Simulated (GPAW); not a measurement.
Entries from a set of simulations; values are calculated unless marked as measured.

## A Ge chain with one atom pushed 0.7 Å aside at constant bond length: converging a transmission

The cell holds 11 atoms: 11 Ge. Cell: a = 9.000 Å, b = 9.000 Å, c = 25.637 Å, α = 90.0°, β = 90.0°, γ = 90.0°. Regions: left lead, 5 atoms (5 Ge); channel, 1 atom (1 Ge); right lead, 5 atoms (5 Ge). Vacuum lies along a and b. The structure is stacked along c, and the current runs across the ab planes.

```xyz
11
Lattice="9.0000 0.0000 0.0000 0.0000 9.0000 0.0000 0.0000 0.0000 25.6366" Properties=species:S:1:pos:R:3
Ge    4.5000    4.5000    1.1750
Ge    4.5000    4.5000    3.5250
Ge    4.5000    4.5000    5.8750
Ge    4.5000    4.5000    8.2250
Ge    4.5000    4.5000   10.5750
Ge    5.2000    4.5000   12.8183
Ge    4.5000    4.5000   15.0616
Ge    4.5000    4.5000   17.4116
Ge    4.5000    4.5000   19.7616
Ge    4.5000    4.5000   22.1116
Ge    4.5000    4.5000   24.4616
```

```yaml
method: GPAW LCAO, PAW setups; Landauer transmission from Green's functions with principal layers (ASE), zero bias (and 1 further level or step)
program: GPAW 26.7.0
settings_of_one_run: DZP basis, LDA, grid spacing 0.2 Å, smearing width 0.1 eV, energies (-2, 2, 0.05) eV, broadening 0.0001 eV, 1×1×3 SCF mesh, 16 k-points along the leads, period 7.05 Å, temperature 500 K, bias (0.1, 0.2, 0.5, 1, 1.5, 2) V, offset 0.7 Å
cost: 17 runs, 12 min in all on 2 threads of Arm Neoverse N1, shared host (the runs of this entry)
notes: The geometry was built from estimated bond lengths and not relaxed, so the numbers describe this model structure. The currents use the zero-bias T(E) throughout, which holds only while the bias is small against the distance to the nearest feature.
conductance_at_the_base_settings: 2.89 G₀
range_over_the_width_of_the_vacuum_box_5_to_13_a: 2.87 to 2.89 G₀
range_over_the_lead_periods_between_scatterer_and_principal_layer_0_to_6: 2.88 to 2.89 G₀
range_over_the_smearing_0p01_to_0p4_ev: 2.89 to 2.91 G₀
range_over_the_periods_in_a_principal_layer_2_to_4: 2.89 to 2.89 G₀
```

At the base settings the conductance, averaged at 500 K, is 2.89 G₀. In the width of the vacuum box, no value tried moves the conductance by 3 %.

[Logs are printed without paths, hosts, clocks, repeated set-up lines and the standing remarks that a program may print on its own settings, such as how far it seeks lower states.]

[Hosts, paths, dates, database ids (printed as entryN), source tags and the programs' standing remarks are cut or masked in the printed files.]
